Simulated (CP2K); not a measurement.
**Inner-shell spectrum of trimethylphosphine oxide**

Wanted: line positions and strengths at the P L₂,₃ edge of trimethylphosphine oxide.

Method: linear-response TDDFT with core-valence separation, all-electron GAPW, in CP2K 2026.2.

## Step 1: The starting structure

Bond lengths: C1–P2 1.781 Å, P2–C3 1.781 Å, P2–C4 1.781 Å, P2–O5 1.501 Å, C1–H6 1.094 Å, C1–H7 1.094 Å, C1–H8 1.093 Å, C3–H9 1.094 Å, C3–H10 1.094 Å, C3–H11 1.094 Å, C4–H12 1.094 Å, C4–H13 1.094 Å, C4–H14 1.094 Å. Angles: C1–P2–C3 105.7°, C1–P2–C4 105.7°, C1–P2–O5 113.0°, C3–P2–C4 105.7°, C3–P2–O5 113.0°, C4–P2–O5 113.0°, P2–C1–H6 110.9°, P2–C1–H7 110.5°, P2–C1–H8 110.5°, H6–C1–H7 108.2°, H6–C1–H8 108.2°, H7–C1–H8 108.3°, P2–C3–H9 110.5°, P2–C3–H10 110.9°.

## Step 2: Relaxing the start structure

The start structure is a rough guess, built from the bonding pattern.

File run.inp:

```
&GLOBAL
  PROJECT mol
  RUN_TYPE GEO_OPT
  PRINT_LEVEL LOW
  PREFERRED_DIAG_LIBRARY SCALAPACK
&END GLOBAL
&MOTION
  &GEO_OPT
    OPTIMIZER BFGS
    MAX_ITER 60
    MAX_FORCE 6.0E-4
    MAX_DR 6.0E-3
    RMS_DR 3.0E-3
  &END GEO_OPT
&END MOTION
&FORCE_EVAL
  &DFT
    BASIS_SET_FILE_NAME BASIS_MOLOPT_UZH
    POTENTIAL_FILE_NAME POTENTIAL_UZH
    CHARGE 0
    &MGRID
      CUTOFF 320
      REL_CUTOFF 40
    &END MGRID
    &SCF
      EPS_SCF 1.0E-6
      MAX_SCF 60
    &END SCF
    &XC
      &XC_FUNCTIONAL PBE
      &END XC_FUNCTIONAL
    &END XC
  &END DFT
  &SUBSYS
    &CELL
      ABC 12 12 12
      PERIODIC XYZ
    &END CELL
    &TOPOLOGY
      &CENTER_COORDINATES
      &END CENTER_COORDINATES
    &END TOPOLOGY
    &COORD
      C     1.596100    0.091400   -0.380000
      P     0.099800   -0.195100    0.542200
      C    -0.862600   -1.328200   -0.438200
      C    -0.790000    1.347200    0.511000
      O     0.356000   -0.695800    1.934100
      H     1.370600    0.454700   -1.386600
      H     2.218600    0.837700    0.121500
      H     2.173200   -0.832900   -0.471200
      H    -1.837300   -1.504100    0.025400
      H    -1.028800   -0.930700   -1.443500
      H    -0.347400   -2.288300   -0.530900
      H    -0.957900    1.680200   -0.517200
      H    -0.227500    2.125100    1.034800
      H    -1.762800    1.238600    0.998500
    &END COORD
    &KIND C
      BASIS_SET TZV2P-MOLOPT-PBE-GTH-q4
      POTENTIAL GTH-PBE-q4
    &END KIND
    &KIND P
      BASIS_SET TZV2P-MOLOPT-PBE-GTH-q5
      POTENTIAL GTH-PBE-q5
    &END KIND
    &KIND O
      BASIS_SET TZV2P-MOLOPT-PBE-GTH-q6
      POTENTIAL GTH-PBE-q6
    &END KIND
    &KIND H
      BASIS_SET TZV2P-MOLOPT-PBE-GTH-q1
      POTENTIAL GTH-PBE-q1
    &END KIND
  &END SUBSYS
&END FORCE_EVAL
```

Launch:

```
> OMP_NUM_THREADS=2 cp2k.psmp -i run.inp -o run.out
```

Numbers of over 12 decimals in the logs are rounded to 6 here.

Output:

```text
 [... set-up and first SCF ...]
    13 DIIS/Diag.  0.97E-06    1.2     0.00000073       -45.0868463186 -9.14E-12
  *** SCF run converged in    13 steps ***
  Electronic density on regular grids:        -32.0000000309       -0.0000000309
  Core density on regular grids:               31.9999999976       -0.0000000024
  Total charge density on r-space grids:       -0.0000000334
  Total charge density g-space grids:          -0.0000000334
  Overlap energy of the core charge distribution:               2.74406e-06
[...]
Total charge density on r-space grids:        0.0000000335
  Total charge density g-space grids:           0.0000000335
  Overlap energy of the core charge distribution:               2.46353e-06
  Self energy of the core charge distribution:               -110.589574
  Core Hamiltonian energy:                                     32.635055
  Hartree energy:                                              46.621482
  Exchange-correlation energy:                                -13.756591
  Total energy:                                               -45.089627
 ENERGY| Total FORCE_EVAL ( QS ) energy [hartree]            -45.089627
```

Wall time 5.3 min (2 threads of Arm Neoverse V1, shared host); peak memory 1 GiB; 8.4 min of CPU time.

The optimisation converged. Bond lengths (Å): C1–P2 1.818, P2–C3 1.818, P2–C4 1.820, P2–O5 1.491, C–H 1.098.

## Step 3: P L₂,₃ edge, PBEh(45%), aug-cc-pVDZ

One atom of each bonding pattern is excited: P2 (bonded to 3 C and O).

File run.inp:

```
&GLOBAL
  PROJECT mol
  RUN_TYPE ENERGY
  PRINT_LEVEL LOW
  PREFERRED_DIAG_LIBRARY SCALAPACK
&END GLOBAL
&FORCE_EVAL
  &DFT
    BASIS_SET_FILE_NAME EMSL_BASIS_SETS
    POTENTIAL_FILE_NAME POTENTIAL
    AUTO_BASIS RI_XAS MEDIUM
    CHARGE 0
    &MGRID
      CUTOFF 300
      REL_CUTOFF 50
      NGRIDS 5
    &END MGRID
    &QS
      METHOD GAPW
    &END QS
    &POISSON
      PERIODIC NONE
      PSOLVER WAVELET
    &END POISSON
    &SCF
      SCF_GUESS ATOMIC
      EPS_SCF 1.0E-07
      MAX_SCF 60
    &END SCF
    &RELATIVISTIC
      METHOD ZORA
      ZORA_TYPE MP
      TRANSFORMATION ATOM
    &END RELATIVISTIC
    &XC
      &XC_FUNCTIONAL
        &HYB_GGA_XC_PBEH
          _BETA 0.45
        &END HYB_GGA_XC_PBEH
      &END XC_FUNCTIONAL
      &HF
        FRACTION 0.45
        &MEMORY
          MAX_MEMORY 6000
        &END MEMORY
      &END HF
    &END XC
    &XAS_TDP
      &DONOR_STATES
        DEFINE_EXCITED BY_INDEX
        ATOM_LIST 2
        STATE_TYPES 2p
        N_SEARCH 9
        LOCALIZE
      &END DONOR_STATES
      TAMM_DANCOFF T
      N_EXCITED 16
      EXCITATIONS RCS_SINGLET
      EXCITATIONS RCS_TRIPLET
      SOC
      GRID P 150 200
      &KERNEL
        RI_REGION 3
        &XC_FUNCTIONAL
          &HYB_GGA_XC_PBEH
            _BETA 0.45
          &END HYB_GGA_XC_PBEH
        &END XC_FUNCTIONAL
        &EXACT_EXCHANGE
          FRACTION 0.45
        &END EXACT_EXCHANGE
      &END KERNEL
    &END XAS_TDP
    &LOCALIZE
    &END LOCALIZE
  &END DFT
  &SUBSYS
    &CELL
      ABC 13 13 13
      PERIODIC NONE
    &END CELL
    &TOPOLOGY
      &CENTER_COORDINATES
      &END CENTER_COORDINATES
    &END TOPOLOGY
    &COORD
      C     1.617013    0.089360   -0.382226
      P     0.096649   -0.192892    0.573372
      C    -0.869452   -1.351267   -0.441980
      C    -0.809899    1.381705    0.476064
      O     0.338020   -0.667679    1.965857
      H     1.407248    0.444372   -1.400545
      H     2.235593    0.830548    0.140359
      H     2.178222   -0.852659   -0.436829
      H    -1.839062   -1.529465    0.040684
      H    -1.033975   -0.970614   -1.459275
      H    -0.329320   -2.305484   -0.496701
      H    -0.969330    1.704273   -0.561953
      H    -0.239669    2.153280    1.010208
      H    -1.782037    1.266522    0.972964
    &END COORD
    &KIND C
      BASIS_SET aug-cc-pVDZ
      POTENTIAL ALL
    &END KIND
    &KIND P
      BASIS_SET aug-cc-pVDZ
      POTENTIAL ALL
    &END KIND
    &KIND O
      BASIS_SET aug-cc-pVDZ
      POTENTIAL ALL
    &END KIND
    &KIND H
      BASIS_SET aug-cc-pVDZ
      POTENTIAL ALL
    &END KIND
  &END SUBSYS
&END FORCE_EVAL
```

Output:

```text
[banner, memory and clock lines left out]
 [... set-up lines ...]
 [... banner ...]
 TOTAL NUMBERS AND MAXIMUM NUMBERS
  Total number of            - Atomic kinds:                                   4
                             - Atoms:                                         14
                             - Shell sets:                                    85
                             - Shells:                                        92
                             - Primitive Cartesian functions:                155
                             - Cartesian basis functions:                    210
                             - Spherical basis functions:                    200
  Maximum angular momentum of the orbital basis functions:                     2
 SCF PARAMETERS         Density guess:                                    ATOMIC
                        max_scf:                                              60
                        max_scf_history:                                       0
                        max_diis:                                              4
                        eps_scf:                                        1.00E-07
                        eps_scf_history:                                0.00E+00
                        eps_diis:                                       1.00E-01
                        eps_eigval:                                     1.00E-05
                        level_shift [a.u.]:                             0.000000
                        Mixing method:                           DIRECT_P_MIXING
                        No outer SCF
 Extrapolation method: initial_guess
 Number of electrons:                                                         50
 Number of occupied orbitals:                                                 25
 Number of molecular orbitals:                                                25
 Number of orbital functions:                                                200
 Number of independent orbital functions:                                    200
 SCF WAVEFUNCTION OPTIMIZATION
  Step     Update method      Time    Convergence         Total energy    Change
     1 P_Mix/Diag. 0.40E+00   22.3     1.21078929      -538.5349516330 -5.39E+02
     2 P_Mix/Diag. 0.40E+00    3.7     0.60257635      -537.8798747134  6.55E-01
     3 P_Mix/Diag. 0.40E+00    3.7     0.35113871      -537.5981392990  2.82E-01
     4 P_Mix/Diag. 0.40E+00    3.7     0.20260429      -537.4739959924  1.24E-01
     5 P_Mix/Diag. 0.40E+00    3.8     0.11503001      -537.4162916265  5.77E-02
     6 P_Mix/Diag. 0.40E+00    3.7     0.06395854      -537.3878878481  2.84E-02
     7 DIIS/Diag.  0.20E-02    3.7     0.03532186      -537.3731545228  1.47E-02
     8 DIIS/Diag.  0.20E-03    3.7     0.00051615      -537.3545060148  1.86E-02
     9 DIIS/Diag.  0.95E-04    3.8     0.00041399      -537.3545061627 -1.48E-07
    10 DIIS/Diag.  0.83E-04    3.7     0.00018289      -537.3545061744 -1.17E-08
    11 DIIS/Diag.  0.86E-05    3.7     0.00000878      -537.3545061862 -1.17E-08
    12 DIIS/Diag.  0.74E-05    3.7     0.00000840      -537.3545061863 -1.79E-10
    13 DIIS/Diag.  0.54E-05    3.8     0.00000164      -537.3545061863 -1.57E-11
    14 DIIS/Diag.  0.13E-05    3.7     0.00000128      -537.3545061864 -8.64E-12
    15 DIIS/Diag.  0.18E-06    3.8     0.00000015      -537.3545061864  1.14E-13
    16 DIIS/Diag.  0.72E-07    3.8     0.00000005      -537.3545061864 -9.09E-13
  *** SCF run converged in    16 steps ***
  Electronic density on regular grids:        -35.9123240998       14.0876759002
  Core density on regular grids:               50.0000000000       -0.0000000000
  Hard and soft densities (Lebedev):         -202.6940849865     -188.6064096782
  Total Rho_soft + Rho1_hard - Rho1_soft      -49.9999994081
  Total charge density (r-space):               0.0000005919
  Total Rho_soft + Rho0_soft (g-space):         0.0000006043
  Overlap energy of the core charge distribution:               7.02625e-06
  Self energy of the core charge distribution:               -320.550366
  Core Hamiltonian energy:                                   -218.853450
  Hartree energy:                                             100.337188
  Exchange-correlation energy:                                -10.058132
  Hartree-Fock Exchange energy:                               -22.363642
  GAPW| Exc from hard and soft atomic rho1:                   -18.852581
  GAPW| local Eh = 1 center integrals:                        -47.013530
  Total energy:                                              -537.354506
  !===========================================================================!
  !                              XAS TDP                                      !
  !    Starting TDDFPT driven X-rays absorption spectroscopy calculations     !
  !===========================================================================!
  # Create and initialize the XAS_TDP environment
 LOCALIZE| The spread relative to a set of orbitals is computed
 LOCALIZE| Orbitals to be localized: Those with index between          1 and        9
 LOCALIZE| Spread defined by the Berry phase operator
 LOCALIZE| Optimal unitary transformation generated by Jacobi algorithm
  XAS_TDP| Reference calculation: Restricted Closed-Shell Kohn-Sham
  XAS_TDP| Tamm-Dancoff Approximation (TDA): On
  XAS_TDP| Transition Dipole Representation: VELOCITY
  XAS_TDP| EPS_PGF_XAS: 1.0E-05 (= EPS_PGF_ORB)
  XAS_TDP| EPS_FILTER: 1.0E-10
  XAS_TDP| Radial Grid(s) Info: Kind,  na,  nr
                                   P, 150, 200
  XAS_TDP| RI Region's Radius:  3.00 Ang
  XAS_TDP| XC Kernel Functional(s) used for the kernel:
 [... set-up lines ...]
  XAS_TDP| Exact Exchange Kernel: Yes
  EXACT_EXCHANGE| Scale: 0.450
  EXACT_EXCHANGE| Potential : Coulomb
  EXACT_EXCHANGE| EPS_SCREENING: 1.0E-08
  XAS_TDP| Overlap matrix occupation:  1.00
  # Localizing core orbitals for better identification
    Spread Functional     sum_in -w_i ln(|z_in|^2)    sum_in w_i(1-|z_in|^2)
                          sum_in w_i(1-|z_in|^2)/n
    Initial Spread (Berry) :                 5.7875346324        5.6077544190
                                             0.6230838243
    Localization by iterative Jacobi rotation
    Localization  for spin   1 converged in    984 iterations
    Spread Functional     sum_in -w_i ln(|z_in|^2)    sum_in w_i(1-|z_in|^2)
                          sum_in w_i(1-|z_in|^2)/n
    Total Spread (Berry) :                   1.3182105417        1.3153617649
                                             0.1461513072
  # Diagonalize localized MOs wrt the KS matrix in the subspace of each excited
    atom for better donor state identification.
  # Assign the relevant subset of the    9  lowest energy MOs to excited atoms
                    Associated    Associated        Distance to   MO spread (Ang^2)
  Spin  MO index    atom index     atom kind    MO center (Ang)   -w_i ln(|z_ij|^2)
     1         1             2             P          3.858E-06           4.063E-03
     1         6             2             P          2.161E-04           8.978E-02
     1         7             2             P          5.124E-04           8.246E-02
     1         8             2             P          3.574E-05           8.229E-02
     1         9             2             P          6.281E-05           8.228E-02
  # Integrating the xc kernel on the atomic grids ...
      Excited atom, natoms in RI_REGION:
                 2                   14
  # Computing the RI 3-center Coulomb integrals ...
  # Computing the RI 3-center Exchange integrals for batch    1(/   1) of 1 atoms of kind: P
  # Start of calculations for donor state of type 2p for atom   2 of kind P
    The following localized MO(s) have been associated with the donor state(s)
    based on the overlap with the components of a minimal STO basis:
                                             Spin   MO index     overlap(sum)
                                                1          7          1.55702
                                                1          8          1.35379
                                                1          9          1.32210
    The next best overlap for spin 1 is 0.01291 for MO with index    6
    Mulliken population analysis retricted to the associated MO(s) yields:
                                                  Spin  MO index     charge
                                                     1         7      1.001
                                                     1         8      1.000
                                                     1         9      1.000
    Calculations done:
    First singlet XAS excitation energy (eV):                134.302911
    First triplet XAS excitation energy (eV):                134.131724
    First SOC XAS excitation energy (eV):                    133.894847
  !===========================================================================!
  !     End of TDDFPT driven X-rays absorption spectroscopy calculations      !
  !===========================================================================!
 ENERGY| Total FORCE_EVAL ( QS ) energy [hartree]           -537.354506
```

The job ended after 88 s (2 threads; peak memory 2.1 GiB; 2.6 min of CPU time).

200 basis functions. The leading line of an atom is its first one with 35 % of the strongest within 2.5 eV of its lowest line over the strength cut. The first lines with a strength over 0.0003, states within 0.01 eV together:

```tsv
atom	energy (eV)	states	strength, one atom
P2 (bonded to 3 C and O)	134.00	2	0.0030
	134.04	1	0.0010
	134.48	3	0.0025
	134.60	2	0.0009
	134.70	2	0.0004
	134.74	4	0.0054
	134.81	2	0.0011
```

Broadened with Gaussians of full width 0.5 eV, alike atoms added (oscillator strength per eV; rows of zeros left out):

```tsv
E (eV)	sum
133.50	0.001
133.75	0.004
134.00	0.008
134.25	0.008
134.50	0.015
134.75	0.022
135.00	0.031
135.25	0.044
135.50	0.028
135.75	0.027
136.00	0.045
136.25	0.025
136.50	0.006
136.75	0.006
137.00	0.007
137.25	0.005
137.50	0.004
137.75	0.003
```

## Step 4: GW2X correction, P L₂,₃ edge

Changed: GW2X switched on. The orbitals of the earlier run with this functional and basis are copied in, so most of the SCF is skipped.

run.inp: that of step 3 with these lines changed.

```diff
@@ -25,3 +25,3 @@
     &SCF
-      SCF_GUESS ATOMIC
+      SCF_GUESS RESTART
       EPS_SCF 1.0E-07
@@ -72,2 +72,4 @@
       &END KERNEL
+      &GW2X
+      &END GW2X
     &END XAS_TDP
```

Output:

```text
 [... SCF ...]
 Total energy:                                              -537.354506
 [...]
  # Start of calculations for donor state of type 2p for atom   2 of kind P
    The following localized MO(s) have been associated with the donor state(s)
    based on the overlap with the components of a minimal STO basis:
                                             Spin   MO index     overlap(sum)
                                                1          7          1.55702
                                                1          8          1.35379
                                                1          9          1.32210
    The next best overlap for spin 1 is 0.01291 for MO with index    6
    Mulliken population analysis retricted to the associated MO(s) yields:
                                                  Spin  MO index     charge
                                                     1         7      1.001
                                                     1         8      1.000
                                                     1         9      1.000
    - GW2X correction for donor MO with spin  1 and MO index    7:
                             iteration                convergence (eV)
                                     1                        8.136202
                                     2                        0.222493
                                     3                        0.309362
                                     4                        0.017668
[...]
Final GW2X shift for this donor MO (eV):   3.231945
    - GW2X correction for donor MO with spin  1 and MO index    8:
                             iteration                convergence (eV)
[...]
Final GW2X shift for this donor MO (eV):   3.177867
    - GW2X correction for donor MO with spin  1 and MO index    9:
                             iteration                convergence (eV)
[...]
3                        0.013675
                                     4                        0.000412
      Final GW2X shift for this donor MO (eV):   3.179256
    Calculations done:
    First singlet XAS excitation energy (eV):                137.481673
    First triplet XAS excitation energy (eV):                137.358459
    First SOC XAS excitation energy (eV):                    137.108655
    Ionization potentials for XPS (GW2X + SOC):              140.105750
                                                             139.222250
                                                             139.222430
  !===========================================================================!
  !     End of TDDFPT driven X-rays absorption spectroscopy calculations      !
  !===========================================================================!
 ENERGY| Total FORCE_EVAL ( QS ) energy [hartree]           -535.777132
```

Run time: 35 s. Hardware: 2 threads; peak memory 2.2 GiB.

The closing ENERGY line (-535.777 Ha) differs from the SCF total energy (-537.355 Ha); it is printed after the GW2X step and isn't used here.

The lowest line over the strength cut lies at 137.18 eV, against 134.00 eV (PBEh(45%), aug-cc-pVDZ).

Core ionisation energies at this level: P2 139.22/139.22/140.11 eV; the 2p½ level lies 0.88 eV above the 2p3/2 pair.

[end of part 1 of 2]

[Banner, clock and machine lines of the logs are left out without a mark of their own.]

[Logs are printed without paths, hosts, clocks, repeated set-up lines and the standing remarks that a program may print on its own settings, such as how far it seeks lower states.]

[Hosts, paths, dates, database ids (printed as entryN), source tags and the programs' standing remarks are cut or masked in the printed files.]
